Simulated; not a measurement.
# Decaying states in the gap of SrCaSO

Wanted: the relaxed cell of SrCaSO, its band edges and its decay constants. It is built by putting O for part of the S in the SrCaS2 structure of space group P4/mmm, with the volume rescaled by atomic radii. The parent structure comes from the Materials Project.

Method: LDA DFT, plane waves, PAW files, in the first sound run; inputs show where later runs differ.

Most raw output is cut from this account.

The structure was built from a prototype and need not be the compound's stable phase.

## (1) The starting structure

It takes space group P4/mmm (No. 123, tetragonal). Conventional cell: a = 4.046 Å, b = 4.046 Å, c = 5.720 Å, α = 90.00°, β = 90.00°, γ = 90.00°. Nearest to Sr lie 2 S at 2.86 Å and 4 O at 2.86 Å. Ca has 2 O at 2.86 Å and 4 S at 2.86 Å nearest. Nearest to S lie 2 Sr at 2.86 Å and 4 Ca at 2.86 Å. Nearest to O lie 2 Ca at 2.86 Å and 4 Sr at 2.86 Å. It derives from SrCaS2. O for part of the S in the SrCaS2 structure of space group P4/mmm. Farther neighbours and most contacts between anions are not listed.

## (2) Cell and atoms at rest

The substituted atoms don't fit the parent's cell, so cell and atoms relax together. A small smearing keeps the run stable in case the gap closes on the way.

input.yaml reads:

```yaml
crystal:
  lattice:
    - [4.046153331, 0.0, 0.0]
    - [0.0, 4.046153331, 0.0]
    - [0.0, 0.0, 5.7200584289]
  atoms:
    - { symbol: Sr, position: [0.0, 0.0, 0.0] }
    - { symbol: Ca, position: [0.5, 0.5, 0.5] }
    - { symbol: S, position: [0.0, 0.0, 0.5] }
    - { symbol: O, position: [0.5, 0.5, 0.0] }
kpoints:
  mp_grid: { grid: [6, 6, 4] }
scf:
  occupations: { method: gaussian, width: 0.03 }
hamiltonian:
  xc: lda
output:
  forces: true
  stress: true
relax:
  f_tol: 0.02
  max_steps: 60
  cell: {}
```

Run with:

```console
$ dft run input.yaml --threads 2 --pin off --max-ram 4096MiB --backend cpu --events-out ev --progress --plain --runs-dir out
```

Run time: 10 s. Hardware: 2 threads of Arm Neoverse V2, shared host; peak memory 0.37 GiB; 20 s of CPU time.

Relaxation path:

```csv
step,energy less that of the first step (eV),largest force component (eV/Å),pressure (GPa),volume (Å³)
1,0.0000,0.0000,-9.53,93.65
2,-0.5450,0.0000,-3.49,82.10
3,-0.6067,0.0000,2.39,76.01
4,-0.6201,0.0000,-0.21,78.37
5,-0.6208,0.0000,0.01,78.18
6*,-0.6124,0.0000,-0.17,78.18
7,-0.6127,0.0000,0.00,78.01
8*,-0.6125,0.0000,0.00,78.01
```

Relaxation steps marked * repeat the geometry before them on a plane-wave basis chosen anew for their cell, so energy and pressure can jump there.

The run keeps the 16 symmetry operations that it works with, so distortions that break them were not tested.

```csv
"conventional cell, symmetrised",before,after,change
a (Å),4.046,3.739,-7.6 %
b (Å),4.046,3.739,-7.6 %
c (Å),5.720,5.580,-2.4 %
volume (Å³/atom),23.41,19.50,-16.7 %
```

The relaxed structure:

```xyz
4
Lattice="3.7391 0.0000 0.0000 0.0000 3.7391 0.0000 0.0000 0.0000 5.5800" Properties=species:S:1:pos:R:3 pbc="T T T"
Sr    0.0000    0.0000    0.0000
Ca    1.8696    1.8696    2.7900
S     0.0000    0.0000    2.7900
O     1.8696    1.8696    0.0000
```

This step gave:

```yaml
free_energy: -6648.7619 eV
fermi_energy: 7.969 eV
pressure: -0.004989 GPa
```

The largest force component on a free atom ends at 3.6e-29 eV/Å.

## (3) Band edges

The energy window and the wavevectors of the next steps follow from the band edges, so these are searched first, off the mesh as well.

input.yaml reads:

```yaml
crystal:
  lattice:
    - [3.7391333957, 0.0, 0.0]
    - [0.0, 3.7391333957, 0.0]
    - [0.0, 0.0, 5.5799772578]
  atoms:
    - { symbol: Sr, position: [0.0, 0.0, 0.0] }
    - { symbol: Ca, position: [0.5, 0.5, 0.5] }
    - { symbol: S, position: [0.0, 0.0, 0.5] }
    - { symbol: O, position: [0.5, 0.5, 0.0] }
kpoints:
  mp_grid: { grid: [6, 6, 4] }
  band_path: { path: [VBM, CBM], npoints: 30 }
scf:
  occupations: { method: fixed }
hamiltonian:
  xc: lda
output:
  eigenvalues: true
  write_potential: true
  write_density: true
  volumetric_format: npy
  elf: true
```

Elapsed: 3.6 s, on 2 threads; peak memory 0.33 GiB.

Numbers from this step:

```yaml
fermi_energy: 6.976 eV
gap_on_the_k_mesh: 1.987 eV
gap_on_path: 1.987 eV, by band count; negative where bands overlap
direct_gap_on_path: 1.987 eV
edge_places_on_path: 0, 0 1/A along the path
```

Levels at VBM (eV): -1.72, -0.60, -0.60, -0.15, 0.00, 0.00, 1.99, 3.44, 4.62, 4.62.

Valence density in the ac plane at fractional y = 0.000, with atoms of Sr and S within 0.2 Å of it. It is the smooth field of the valence electrons, not physical close to the nuclei.

Values in e/Å³, 20 rows by 14 columns, each cell a mean:
```
2.2 2.6 2.2 1.0 0.3 0.1 0.1 0.0 0.1 0.1 0.4 1.3 2.4 2.5
2.5 2.3 1.5 0.6 0.2 0.1 0.0 0.0 0.0 0.1 0.3 0.9 1.7 2.4
1.4 1.1 0.7 0.3 0.1 0.1 0.0 0.0 0.0 0.1 0.1 0.4 0.8 1.2
0.5 0.4 0.2 0.1 0.1 0.0 0.0 0.0 0.0 0.0 0.1 0.2 0.3 0.4
0.3 0.2 0.2 0.1 0.1 0.0 0.0 0.0 0.0 0.0 0.1 0.1 0.2 0.2
0.4 0.4 0.3 0.2 0.1 0.1 0.0 0.0 0.0 0.1 0.1 0.2 0.3 0.4
0.8 0.7 0.5 0.3 0.2 0.1 0.1 0.1 0.1 0.1 0.2 0.3 0.5 0.7
1.1 1.1 0.8 0.5 0.3 0.1 0.1 0.1 0.1 0.2 0.3 0.6 0.9 1.1
0.7 1.0 1.1 0.7 0.4 0.2 0.1 0.1 0.1 0.2 0.4 0.8 1.1 0.9
0.1 0.7 1.1 0.8 0.4 0.2 0.1 0.1 0.1 0.2 0.5 0.9 1.1 0.5
0.6 0.9 1.1 0.7 0.4 0.2 0.1 0.1 0.1 0.2 0.4 0.9 1.1 0.8
1.1 1.1 0.9 0.6 0.3 0.2 0.1 0.1 0.1 0.2 0.3 0.7 1.0 1.1
0.9 0.8 0.6 0.3 0.2 0.1 0.1 0.1 0.1 0.1 0.2 0.4 0.6 0.8
0.5 0.4 0.3 0.2 0.1 0.1 0.0 0.0 0.1 0.1 0.1 0.2 0.3 0.4
0.3 0.2 0.2 0.1 0.1 0.0 0.0 0.0 0.0 0.1 0.1 0.1 0.2 0.2
0.4 0.3 0.2 0.1 0.1 0.0 0.0 0.0 0.0 0.0 0.1 0.1 0.2 0.3
1.0 0.8 0.5 0.2 0.1 0.0 0.0 0.0 0.0 0.1 0.1 0.3 0.6 0.9
2.3 2.0 1.3 0.5 0.2 0.1 0.0 0.0 0.0 0.1 0.2 0.7 1.5 2.1
2.4 2.6 2.1 0.9 0.3 0.1 0.1 0.0 0.1 0.1 0.4 1.3 2.3 2.6
1.5 2.3 2.4 1.1 0.4 0.1 0.1 0.0 0.1 0.2 0.5 1.5 2.5 2.1
```
Columns run along a (3.7 Å), rows up along c (5.6 Å). Atoms in or near the plane, at fractional coordinates: Sr at (0.00, 0.00), S at (0.00, 0.50).

Electrostatic potential energy in the ac plane at fractional y = 0.000, with atoms of Sr and S within 0.2 Å of it. With pseudopotentials it is smooth inside the atoms' cores, unlike the true potential.

Ten even steps from '_' (-108 eV) to '@' (11 eV), each cell a mean:
```
____--%%@@@@@@@@@@@@@@##::__
::--**%%@@@@@@@@@@@@@@%%++--
####%%@@@@@@@@@@@@@@@@@@%%##
@@@@@@@@@@@@@@@@@@@@@@@@@@@@
@@@@@@@@@@@@@@@@@@@@@@@@@@@@
@@@@@@@@@@@@@@@@@@@@@@@@@@@@
%%@@@@@@@@@@@@@@@@@@@@@@@@%%
**##%%@@@@@@@@@@@@@@@@@@%%##
****##%%@@@@@@@@@@@@@@%%****
##****%%@@@@@@@@@@@@@@##**##
##****%%@@@@@@@@@@@@@@%%****
****##@@@@@@@@@@@@@@@@%%##**
%%%%@@@@@@@@@@@@@@@@@@@@@@%%
@@@@@@@@@@@@@@@@@@@@@@@@@@@@
@@@@@@@@@@@@@@@@@@@@@@@@@@@@
@@@@@@@@@@@@@@@@@@@@@@@@@@@@
##%%%%@@@@@@@@@@@@@@@@@@%%%%
--++##%%@@@@@@@@@@@@@@%%**==
____==%%@@@@@@@@@@@@@@##--__
____--##@@@@@@@@@@@@%%**..__
```
Columns run along a (3.7 Å; values clipped at the 3rd and 97th percentile), rows up along c (5.6 Å). Atoms in or near the plane, at fractional coordinates: Sr at (0.00, 0.00), S at (0.00, 0.50).

ELF in the ac plane at fractional y = 0.000, with atoms of Sr and S within 0.2 Å of it. It is the smooth field of the valence electrons, not physical close to the nuclei.

Ten even steps from '0' (0.02) to '9' (0.86), each cell a mean:
```
26995000016995
89983000004999
99741000001589
43200000000124
11110000000111
77654200124667
99987410157999
89998510269999
25999620379984
02899621379971
14899620379983
78998510279998
99997410258999
88765200135778
33221000011223
32100000000012
88620000000468
99972000003899
47994000016996
04995000017982
```
Columns run along a (3.7 Å), rows up along c (5.6 Å). Atoms in or near the plane, at fractional coordinates: Sr at (0.00, 0.00), S at (0.00, 0.50).

The searched edges give 1.99 eV, as on the mesh.

## (4) Decaying states in the gap, plane (001), k-mesh 6×6×4

This step: LDA DFT, plane waves, PAW files; complex bands by layer matching along the plane's normal.

The same crystal is laid in a cell whose first two vectors span the (001) plane (indices of the standard conventional cell, whose axes can be ordered otherwise than in the bulk input). At fixed energy and wavevector in the plane the solver finds all kz, real and complex. A few wavevectors are listed, (0, 0) and (0.5, 0) in units of the plane's reciprocal vectors; the slowest state needn't be among them.

input.yaml reads:

```yaml
crystal:
  lattice:
    - [3.739133396, 0.0, 0.0]
    - [0.0, 3.739133396, 0.0]
    - [0.0, 0.0, 5.579977258]
  atoms:
    - { symbol: Sr, position: [0.0, 0.0, 0.0] }
    - { symbol: Ca, position: [0.5, 0.5, 0.5] }
    - { symbol: S, position: [0.0, 0.0, 0.5] }
    - { symbol: O, position: [0.5, 0.5, 0.0] }
kpoints:
  mp_grid: { grid: [6, 6, 4] }
scf:
  occupations: { method: fixed }
hamiltonian:
  xc: lda
output:
  eigenvalues: true
  transmission:
    leads: [[0, 0]]
    kpoints: [[0.0, 0.0], [0.5, 0.0]]
    e_range: [-1.0, 2.99]
    de: 0.08
```

Wall time 9.7 s (2 threads); peak memory 0.38 GiB; 12 s of CPU time.

This step gave:

```
level to which the leads are filled                       : 0.9933 eV from the Fermi level
decay constant at the filling level, zone centre          : 0.2096 Å⁻¹
decay constant at the filling level, slowest listed point : 0.2096 Å⁻¹
```

K parallel (0, 0); values up to 1.5 1/Å, a degenerate pair printed once or twice; energies at which all values exceed this have no row. The Im kz of the slowest decaying states by energy, zero at the highest filled level on the SCF mesh:

```csv
energy (eV),decay 1 (Å⁻¹),decay 2 (Å⁻¹),decay 3 (Å⁻¹),decay 4 (Å⁻¹)
-1.00,0.330,0.493,0.911,1.03
-0.84,0.360,0.387,0.856,1.00
-0.68,0.386,0.786,0.977,1.35
-0.52,0.332,0.408,0.689,0.952
-0.36,0.427,0.530,0.547,0.926
-0.20,0.337,0.442,0.660,0.898
-0.04,0.0867,0.455,0.745,0.870
0.12,0.128,0.291,0.467,0.802
0.28,0.155,0.381,0.476,0.809
0.44,0.173,0.427,0.484,0.776
0.60,0.188,0.455,0.491,0.741
0.76,0.198,0.474,0.496,0.704
0.92,0.206,0.487,0.500,0.664
1.00,0.210,0.491,0.502,0.643
1.16,0.215,0.498,0.504,0.596
1.32,0.218,0.501,0.506,0.544
1.48,0.220,0.484,0.503,0.507
1.64,0.220,0.411,0.502,0.507
1.80,0.218,0.312,0.499,0.506
1.96,0.123,0.216,0.495,0.504
2.12,0.211,0.489,0.501,0.979
2.28,0.0988,0.205,0.481,0.498
2.44,0.197,0.230,0.472,0.493
2.60,0.187,0.282,0.462,0.488
2.76,0.174,0.308,0.450,0.481
2.92,0.158,0.320,0.437,0.474
```

K parallel (0.5, 0); values up to 1.5 1/Å, a degenerate pair printed once or twice; energies at which all values exceed this have no row. The Im kz of the slowest decaying states by energy, zero at the highest filled level on the SCF mesh:

| energy (eV) | decay 1 (Å⁻¹) | decay 2 (Å⁻¹) | decay 3 (Å⁻¹) | decay 4 (Å⁻¹) |
| --- | --- | --- | --- | --- |
| -1.0000 | 0.180 | 0.248 | 0.402 | 0.552 |
| -0.7600 | 0.268 | 0.411 | 0.487 | 0.607 |
| -0.5200 | 0.288 | 0.465 | 0.632 | 0.641 |
| -0.2800 | 0.305 | 0.493 | 0.649 | 0.710 |
| -0.0400 | 0.320 | 0.511 | 0.661 | 0.751 |
| 0.2800 | 0.336 | 0.523 | 0.670 | 0.776 |
| 0.5200 | 0.345 | 0.528 | 0.674 | 0.783 |
| 0.7600 | 0.353 | 0.529 | 0.675 | 0.785 |
| 1.0000 | 0.359 | 0.528 | 0.675 | 0.785 |
| 1.2400 | 0.364 | 0.524 | 0.672 | 0.782 |
| 1.4800 | 0.368 | 0.519 | 0.668 | 0.776 |
| 1.7200 | 0.370 | 0.511 | 0.662 | 0.768 |
| 1.9600 | 0.372 | 0.501 | 0.655 | 0.758 |
| 2.2800 | 0.373 | 0.486 | 0.644 | 0.741 |
| 2.5200 | 0.372 | 0.471 | 0.634 | 0.726 |
| 2.7600 | 0.371 | 0.455 | 0.623 | 0.708 |

At the listed wavevectors the last open channel is at -0.04 eV and the next at +2.04 eV on the grid. At +1.00 eV, the grid energy nearest the filling level (the middle of the gap on the SCF mesh), the slowest state at the listed wavevectors decays with κ = 0.210 Å⁻¹, its amplitude falling by e over 4.8 Å. Through 1 nm of this crystal that state's transmission falls by exp(−2 × 0.210 Å⁻¹ × 10 Å) = 0.015.

## (5) Decaying states in the gap, plane (110), k-mesh 4×8×8

The same for the (110) plane, at (0, 0) and (0.5, 0), to see how the decay depends on direction.

input.yaml reads:

```yaml
crystal:
  lattice:
    - [5.579977258, 0.0, 0.0]
    - [0.0, 5.28793316, 0.0]
    - [0.0, 2.64396658, 2.64396658]
  atoms:
    - { symbol: Sr, position: [0.0, 0.0, 0.0] }
    - { symbol: Ca, position: [0.5, 0.5, 0.0] }
    - { symbol: S, position: [0.5, 0.0, 0.0] }
    - { symbol: O, position: [0.0, 0.5, 0.0] }
kpoints:
  mp_grid: { grid: [4, 8, 8] }
scf:
  occupations: { method: fixed }
hamiltonian:
  xc: lda
output:
  eigenvalues: true
  transmission:
    leads: [[0, 0]]
    kpoints: [[0.0, 0.0], [0.5, 0.0]]
    e_range: [-1.0, 2.99]
    de: 0.1
```

Run time: 32 s. Hardware: 2 threads; peak memory 0.6 GiB.

Numbers from this step:

- free energy: -6648.7626 eV
- decay constant at the filling level, zone centre: 0.2164 Å⁻¹
- decay constant at the filling level, slowest listed point: 0.2164 Å⁻¹

K parallel (0, 0); values up to 1.5 1/Å, a degenerate pair printed once or twice; energies at which all values exceed this have no row. Table of Im kz of the slowest decaying states by energy, zero at the highest filled level on the SCF mesh:

```csv
energy (eV),decay 1 (Å⁻¹),decay 2 (Å⁻¹),decay 3 (Å⁻¹),decay 4 (Å⁻¹)
-1.00,0.348,0.603,0.728,0.884
-0.70,0.374,0.424,0.625,0.918
-0.40,0.124,0.148,0.156,0.394
-0.20,0.0684,0.173,0.194,0.214
0.00,0.0118,0.0256,0.174,0.209
0.10,0.0894,0.204,0.219,0.225
0.40,0.162,0.239,0.264,0.265
0.70,0.196,0.238,0.271,0.293
1.00,0.216,0.225,0.260,0.315
1.20,0.209,0.225,0.246,0.326
1.50,0.173,0.215,0.233,0.338
1.80,0.112,0.167,0.236,0.346
2.10,0.0772,0.159,0.234,0.348
2.30,0.230,0.347,0.369,0.471
2.60,0.217,0.340,0.367,0.453
2.90,0.194,0.327,0.362,0.430
```

K parallel (0, 0). The Re kz of states that move upwards by energy, zero at the highest filled level on the SCF mesh:

```csv
energy (eV),channel 1 (Å⁻¹),channel 2 (Å⁻¹),channel 3 (Å⁻¹),channel 4 (Å⁻¹),channel 5 (Å⁻¹)
-1.00,-0.452,-0.260,-0.185,0.740,0.877
-0.80,-0.355,-0.170,-0.127,0.845,0.989
-0.70,-0.317,-0.115,-0.0883,0.889,1.06
-0.50,-0.608,-0.246,0.976,-,-
-0.40,-0.437,-0.212,1.03,-,-
-0.20,-0.505,-0.158,-0.139,-,-
-0.10,-0.294,-0.0942,-,-,-
0.00,-,-,-,-,-
0.10,-,-,-,-,-
0.20,-,-,-,-,-
0.40,-,-,-,-,-
0.60,-,-,-,-,-
0.70,-,-,-,-,-
0.90,-,-,-,-,-
1.00,-,-,-,-,-
1.20,-,-,-,-,-
1.30,-,-,-,-,-
1.50,-,-,-,-,-
1.70,-,-,-,-,-
1.80,-,-,-,-,-
2.00,0.0308,-,-,-,-
2.10,0.0906,-,-,-,-
2.30,-1.09,-0.981,0.154,-,-
2.40,-1.05,-0.909,0.179,-,-
2.60,-0.994,-0.803,0.222,-,-
2.70,-0.970,-0.758,0.242,-,-
2.90,-0.928,-0.680,0.279,-,-
```

K parallel (0.5, 0); values up to 1.5 1/Å, a degenerate pair printed once or twice; energies at which all values exceed this have no row. Table of Im kz of the slowest decaying states by energy, zero at the highest filled level on the SCF mesh:

| energy (eV) | decay 1 (Å⁻¹) | decay 2 (Å⁻¹) | decay 3 (Å⁻¹) | decay 4 (Å⁻¹) |
| --- | --- | --- | --- | --- |
| -1.00 | 0.152 | 0.217 | 0.252 | 0.408 |
| -0.70 | 0.325 | 0.434 | 0.499 | 0.537 |
| -0.40 | 0.127 | 0.166 | 0.178 | 0.411 |
| -0.20 | 0.200 | 0.217 | 0.238 | 0.442 |
| 0.00 | 0.116 | 0.224 | 0.225 | 0.240 |
| 0.10 | 0.157 | 0.234 | 0.248 | 0.292 |
| 0.40 | 0.229 | 0.256 | 0.262 | 0.392 |
| 0.70 | 0.262 | 0.272 | 0.273 | 0.427 |
| 1.00 | 0.253 | 0.284 | 0.301 | 0.436 |
| 1.20 | 0.241 | 0.289 | 0.316 | 0.439 |
| 1.50 | 0.214 | 0.294 | 0.333 | 0.439 |
| 1.80 | 0.173 | 0.296 | 0.345 | 0.436 |
| 2.10 | 0.105 | 0.296 | 0.352 | 0.428 |
| 2.30 | 0.294 | 0.355 | 0.421 | 0.433 |
| 2.60 | 0.289 | 0.357 | 0.407 | 0.410 |
| 2.90 | 0.282 | 0.356 | 0.381 | 0.388 |

At the listed wavevectors the last open channel is at -0.10 eV and the next at +2.00 eV on the grid. At +1.00 eV, the grid energy nearest the filling level (the middle of the gap on the SCF mesh), the slowest state at the listed wavevectors decays with κ = 0.216 Å⁻¹, its amplitude falling by e over 4.6 Å; the first such run, plane (001), gave 0.210 Å⁻¹.

## (6) Band edges at another level, cutoff 1142.88 eV

This step: LDA DFT, plane waves, norm-conserving files.

The edges again with norm-conserving files, at the same atoms. Against that run the cutoff is 1143 eV against 420.

input.yaml reads:

```yaml
crystal:
  lattice:
    - [3.7391333957, 0.0, 0.0]
    - [0.0, 3.7391333957, 0.0]
    - [0.0, 0.0, 5.5799772578]
  atoms:
    - { symbol: Sr, position: [0.0, 0.0, 0.0] }
    - { symbol: Ca, position: [0.5, 0.5, 0.5] }
    - { symbol: S, position: [0.0, 0.0, 0.5] }
    - { symbol: O, position: [0.5, 0.5, 0.0] }
kpoints:
  mp_grid: { grid: [6, 6, 4] }
  band_path: { path: [VBM, CBM], npoints: 30 }
scf:
  occupations: { method: fixed }
hamiltonian:
  xc: lda
  pseudopotentials: { kind: nc }
output:
  eigenvalues: true
```

It took 15 s on 2 threads; peak memory 0.47 GiB; 30 s of CPU time.

This step gave:

| Property | Result |
| --- | --- |
| free energy | -2742.4223 eV |
| Fermi energy | 7.059 eV |
| gap on the k-mesh | 1.989 eV |
| gap on path | 1.989 eV, by band count; negative where bands overlap |
| direct gap on path | 1.989 eV |

Levels at VBM (eV): -1.72, -0.60, -0.60, -0.15, 0.00, 0.00, 1.99, 3.45, 4.62, 4.62.

The searched edges give 1.99 eV, as on the mesh.

(Continued in part 2 of 2.)

[Logs are printed without paths, hosts, clocks, repeated set-up lines and the standing remarks that a program may print on its own settings, such as how far it seeks lower states.]

[Hosts, paths, dates, database ids (printed as entryN), source tags and the programs' standing remarks are cut or masked in the printed files.]
